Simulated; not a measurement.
# Quasiparticle gap of GaP (zincblende (110) film, 3 layers), part 2 of 2

How far does one-shot GW move the LDA gap of GaP (zincblende (110) film, 3 layers)?

LDA, then G0W0 on it, plane waves, PAW. Known limits of the many-body steps: not at the basis limit; coarse mesh for a sheet; no spin-orbit coupling.

So far. Step 2 (The LDA band structure): The gap is indirect, with the least direct gap 0.34 eV higher. Step 3 (The quasiparticle correction): The gap on the mesh goes from 0.29 eV to 1.14 eV, a correction of +0.85 eV. Between the two edge states, bare exchange in place of the xc potential would open the gap by 5.22 eV, and correlation takes back 4.37 eV.

## 3. The quasiparticle correction (continued)

Level of this step: G0W0 on LDA, plane waves, PAW.

Limits: finite bands, cutoff and mesh; coarse mesh for a sheet; no spin-orbit coupling. v1 is the top filled band, c1 the lowest empty one. The levels before and after the correction (eV, zero at the valence-band top of each column):

```tsv
	conduction bottom	valence top
Kohn-Sham	0.29	0.00
G0W0	1.14	0.00
```

```tsv
	level	occupation	energy (eV)
Kohn-Sham	Γ v2	2	-0.704
Kohn-Sham	Γ v1	2	0.000
Kohn-Sham	Γ c1	0	1.678
Kohn-Sham	Γ c2	0	1.752
Kohn-Sham	(-0.5 0 0) v2	2	-1.331
Kohn-Sham	(-0.5 0 0) v1	2	-0.344
Kohn-Sham	(-0.5 0 0) c1	0	0.289
Kohn-Sham	(-0.5 0 0) c2	0	2.057
G0W0	Γ v2	2	-0.697
G0W0	Γ v1	2	0.000
G0W0	Γ c1	0	2.625
G0W0	Γ c2	0	2.733
G0W0	(-0.5 0 0) v2	2	-1.457
G0W0	(-0.5 0 0) v1	2	-0.476
G0W0	(-0.5 0 0) c1	0	1.138
G0W0	(-0.5 0 0) c2	0	3.059
```

The parts of the quasiparticle energy at the two band edges (eV; QP = start + Σx + Σc − Vxc):

```tsv
run	edge	start	Σx	Σc	Vxc	Z	QP
G0W0	valence top	-5.64	-16.92	1.21	-15.43	0.73	-5.91
G0W0	conduction bottom	-5.35	-7.00	-3.16	-10.73	0.74	-4.78
```

## 4. Spin-orbit coupling

The many-body steps leave out spin-orbit coupling, so its effect is taken from a two-component run, with twice the bands.

This step: DFT, LDA with spin-orbit coupling, plane waves, PAW.

input.yaml

```yaml
crystal:
  lattice:
    - [3.8540855109, 0.0, 0.0]
    - [0.0, 5.4505, 0.0]
    - [0.0, 0.0, 31.6]
  atoms:
    - { symbol: Ga, position: [0.0, 0.0376950748, 0.4510098201] }
    - { symbol: P, position: [0.5, 0.2501788372, 0.433708697] }
    - { symbol: Ga, position: [0.5, 0.4601960473, 0.5] }
    - { symbol: P, position: [0.0, 0.7140561288, 0.5] }
    - { symbol: Ga, position: [0.0, 0.0376950748, 0.5489901799] }
    - { symbol: P, position: [0.5, 0.2501788372, 0.566291303] }
  periodic: [true, true, false]
kpoints:
  mp_grid: { grid: [6, 4, 1] }
  band_path:
    path: [[0.0, 0.0, 0.0], [0.5, 0.0, 0.0], [0.5, 0.5, 0.0], [0.0, 0.5, 0.0]]
    npoints: 1
hamiltonian:
  xc: lda
scf:
  occupations: { method: fermi_dirac, width: 0.02 }
  n_extra_bands: 12
magnetization:
  noncollinear: true
  spin_orbit: true
output:
  eigenvalues: true
```

Run with:

```console
dft run input.yaml --threads 3 --pin off --max-ram 64512MiB --backend cuda --events-out ev --progress --plain --runs-dir out --devices 1 --max-vram 24GiB  # rebuilt from the run's record
```

Numbers of over 12 decimals in the logs are rounded to 6 here.

Output:

```text
[...]
GPUs: using 1 of 1 available (devices: 1).
[...]
non-collinear run that drives no moment, with spin-orbit: no starting moment large enough to seed its density (crystal.atoms[].spin), no starting occupations that ask for one, no magnetisation constraint and no magnetic field, so the semilocal B_xc is pinned to zero
[...]
GPU FFT provider: cuFFT
GPU libraries: cuBLAS 13.8.2, cuFFT 12.4.0, cuSOLVER 12.3.4
Crystal: 6 atoms, lattice volume = 663.812 Å³
Basis set: ecut = 420 eV, 12991 PW (Γ)
Bands: 66, of which v1, the nominal top of the filled ones, is band 54 counted from 1 (53 counted from 0)
Symmetry: 4 space group operations + 4 with time reversal
[...]
k-points: 12 of 24 (time reversal used)
Projection manifold: j_resolved (fully-relativistic pseudo-atomic orbitals)
[...]
GPU buffer pool allocated for 233280 grid points (all kernels)
[...]
SCF iter   1: F=—  HF=-13300.116969 eV  |F-HF|=—  |Δ(HF+E_count)|=         —  Δρ=1.92e-2  dr2=4.05e0  dr2_m=0.00e0 (ungated)  ethr=3.10e-3  |M|=0.00e0 ∫|m|=0.00e0 μB  |m|>n=0.0e0 m-floor=0.0e0 τ_xc=0.0e0  β_m=0.30  ⟨swp⟩=9.8  Hψ=4927  notcnv=0  defer=6
[...]
spin=Noncollinear: Resta preconditioning applied to the charge; magnetization (m_x, m_y, m_z) channels mix plain (no charge-response kernel on spin).
SCF iter   2: F=—  HF=-13299.056185 eV  |F-HF|=—  |Δ(HF+E_count)|=    1.06e0  Δρ=1.13e-2  dr2=1.08e0  dr2_m=0.00e0 (ungated)  ethr=3.10e-3  |M|=0.00e0 ∫|m|=0.00e0 μB  |m|>n=0.0e0 m-floor=0.0e0 τ_xc=0.0e0  β_m=0.44  ⟨swp⟩=3.0  Hψ=1244  notcnv=0  defer=78
[...]
SCF iter   9: F=-13298.743868 eV  HF=-13298.743868 eV  |F-HF|=3.51e-8  |Δ(HF+E_count)|=   1.03e-7  Δρ=3.36e-6  dr2=5.57e-8  dr2_m=0.00e0 (ungated)  ethr=1.85e-10  |M|=0.00e0 ∫|m|=0.00e0 μB  |m|>n=0.0e0 m-floor=0.0e0 τ_xc=0.0e0  ⟨swp⟩=17.8  Hψ=4176  notcnv=0
SCF 1 converged in 9 iterations: F = -13298.743868 eV  dr2 = 5.57e-8
[...]
concurrent solve slots: 2 of 3 are kept, ahead of what memory takes: no pass of the eigensolver takes more rounds on 2
[...]
SCF converged after 9 iterations
Magnetization: |M| = 0.0000 μB,  M = (+0.0000, +0.0000, +0.0000) μB
Absolute magnetization: 0.0000 μB (∫|m|)
  site 0: m = (+0.0000, +0.0000, +0.0000) μB, |m| = 0.0000 μB  (R = 0.95 Å)
  site 1: m = (+0.0000, +0.0000, +0.0000) μB, |m| = 0.0000 μB  (R = 0.95 Å)
  site 2: m = (+0.0000, +0.0000, +0.0000) μB, |m| = 0.0000 μB  (R = 0.98 Å)
  site 3: m = (+0.0000, +0.0000, +0.0000) μB, |m| = 0.0000 μB  (R = 0.97 Å)
  site 4: m = (+0.0000, +0.0000, +0.0000) μB, |m| = 0.0000 μB  (R = 0.95 Å)
  site 5: m = (+0.0000, +0.0000, +0.0000) μB, |m| = 0.0000 μB  (R = 0.95 Å)
Free energy (F): -13298.743868 eV
[...]
Internal energy: -13298.743849 eV  (E = F + TS)
E sigma→0 (E₀):  -13298.743858 eV
Entropy (-TS):   -0.000020 eV (-0.003 meV/atom)
Fermi energy:    -5.492109 eV
[...]
--- Band table (eV; the first three rows and the last of 12) ---
[... rows of the band table ...]
```

Run time: 4.4 s. Hardware: 1 × NVIDIA H100 80GB HBM3 (shared by 3 runs) with 3 threads of AMD EPYC 7R13 (Zen 3), shared host; peak memory 1.2 GiB; 8.2 s of CPU time.

Numbers from this step:

- gap: 0.2895 eV
- valence top at: Γ
- conduction bottom at: X
- least direct gap: 0.6333 eV
- cell height: 31.60 Å
- thickness between outer atoms: 4.190 Å
- ionisation potential (top face): 5.637 eV
- electron affinity (top face): 5.347 eV

The gap is that of LDA.

With spin-orbit coupling the LDA gap goes from 0.289 eV to 0.290 eV, a change of +0.001 eV, read at the same corners and edge points and on the mesh. Added to the G0W0 gap, 1.138 eV, it gives 1.139 eV.

## 5. Summary of results

- LDA gap: 0.29 eV, indirect
- G0W0 gap on the mesh: 1.14 eV, from k = Γ to k = (-0.500, 0.000, 0.000)
- with the spin-orbit change: 1.14 eV
- GW settings: 6×4×1 mesh, 700 empty bands, screening to 60 eV
- known limits: not at the basis limit; coarse mesh for a sheet

**Reading.** G0W0 changes the gap by +0.85 eV, from 0.29 eV to 1.14 eV on the mesh: the valence edge shifts by −0.28 eV and the conduction edge by +0.57 eV on the run's own scale; in a sheet such absolute shifts are far from their band limit. Z is 0.73 and 0.74 at the edges, as usual for well-defined quasiparticles. The GW step took 59 s, about 13 times the 4.7 s of the LDA step. Bands and cutoff are finite, so the gap is not at the basis limit. The miss can reach some tenths of an eV and take either sign; the mesh is an error of its own. In a film the band edges may be surface states, so its gap need not approach the bulk's. At these cutoffs the gaps of films stand short of the band limit, often by tenths of an eV, while the trend with thickness is less touched. The mesh in the plane is coarse for a sheet; gap and any exciton binding can still move on denser ones.

[Paths, hosts, dates, memory and timing lines, banners, echoed tables and standing remarks are left out of the program output.]

[Logs are printed without paths, hosts, clocks, repeated set-up lines and the standing remarks that a program may print on its own settings, such as how far it seeks lower states.]

[Runs of the session that timed out or met a known fault of the program may be left out.]

[Cells called generated may have been cut or substituted from an entry of the Crystallography Open Database or the Materials Project.]

[Hosts, paths, dates, database ids (printed as entryN), source tags and the programs' standing remarks are cut or masked in the printed files.]
